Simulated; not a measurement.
## 1T-CrSe2 under Hf2CF2 MXene, AA': dipole of the cell against applied field, fitted and tested on a withheld row

System: 1T-CrSe2 under Hf2CF2 MXene, AA', 2 Se, 1 Cr, 2 F, 2 Hf and 1 C in the cell. Cell as run: a = 3.308, b = 3.308, c = 29.030 Å, angles 90.0, 90.0, 120.0°, 8 atoms. From the study “Stack of 1T-CrSe2 under Hf2CF2 MXene, upper layer turned by 180° in a perpendicular field”.

Method: plane-wave DFT, PBE+U-D3(BJ), built-in PAW; response to a field along the normal, atoms held. The program's warnings: dispersion switch in reach, filled band counts differ across k points and stability check not made. There is no gap over 0.03 eV, with or without the field. Spin-orbit coupling is left out, which matters for the bands of elements this heavy.

Computed values, one withheld:

```tsv
applied field (V/Å)	dipole of the cell (e·Å)
-0.3	-0.0811
-0.1	0.0463
0	?
0.1	0.1738
0.5	0.4297
```

What dipole of the cell should the row at applied field = 0 V/Å hold? Fit a suitable law to the other rows.

**Law.** In a weak field the induced dipole is proportional to the field, so the points should lie on a straight line whose intercept is the permanent dipole. In symbols, p = c0 + c1 F, with dipole of the cell in e·Å.

**Fit.** Least squares on 4 rows: the means are 0.05 for F and 0.142175 for the value; the sums about the means are Sxx = 0.35 and Sxy = 0.223495. So c1 = Sxy/Sxx = 0.638557 and c0 = 0.142175 − c1 × 0.05 = 0.110247.

```tsv
applied field (V/Å)	computed	fit	computed − fit
-0.3	-0.0811	-0.08132	0.00022
-0.1	0.0463	0.04639	-0.00009
0.1	0.1738	0.17410	-0.00030
0.5	0.4297	0.42953	0.00017
```

The slope, 0.639 e Å²/V, is the response of the cell; times 14.40 eV Å it is a polarisability volume α of 9.19 Å³. Over the cell's area of 9.48 Å², 4πα/A = 12.2 Å, which in a slab model is d (1 − 1/ε).

**Prediction.** At applied field = 0 V/Å the law predicts 0.11025 e·Å. The computed value is 0.1100 e·Å, 0.00025 below the prediction (0.2 % of it). The row lies between fitted rows, so this is an interpolation. The miss is about equal to the rms residual of the fit, 0.00021.

Measured cost of this study's runs, whether or not they are used above (PBE+U-D3(BJ), spin-polarised, Hf2CrCSe2F2, 8 atoms, k-mesh 18×18×1, cutoff 420 eV), all on 4 threads of Intel Xeon Platinum 8488C (Sapphire Rapids), shared host:

| run | runs | wall time |
| --- | --- | --- |
| SCF, bands and DOS | 2 | 91 to 95 s each |
| SCF and bands | 3 | 75 to 82 s each |

[Logs are printed without paths, hosts, clocks, repeated set-up lines and the standing remarks that a program may print on its own settings, such as how far it seeks lower states.]

[Hosts, paths, dates, database ids (printed as entryN), source tags and the programs' standing remarks are cut or masked in the printed files.]

[Maps of the electrostatic potential energy from the program leave out the sawtooth potential of an applied field or a dipole correction, so their vacuum need not be flat; planar profiles and work functions include it.]
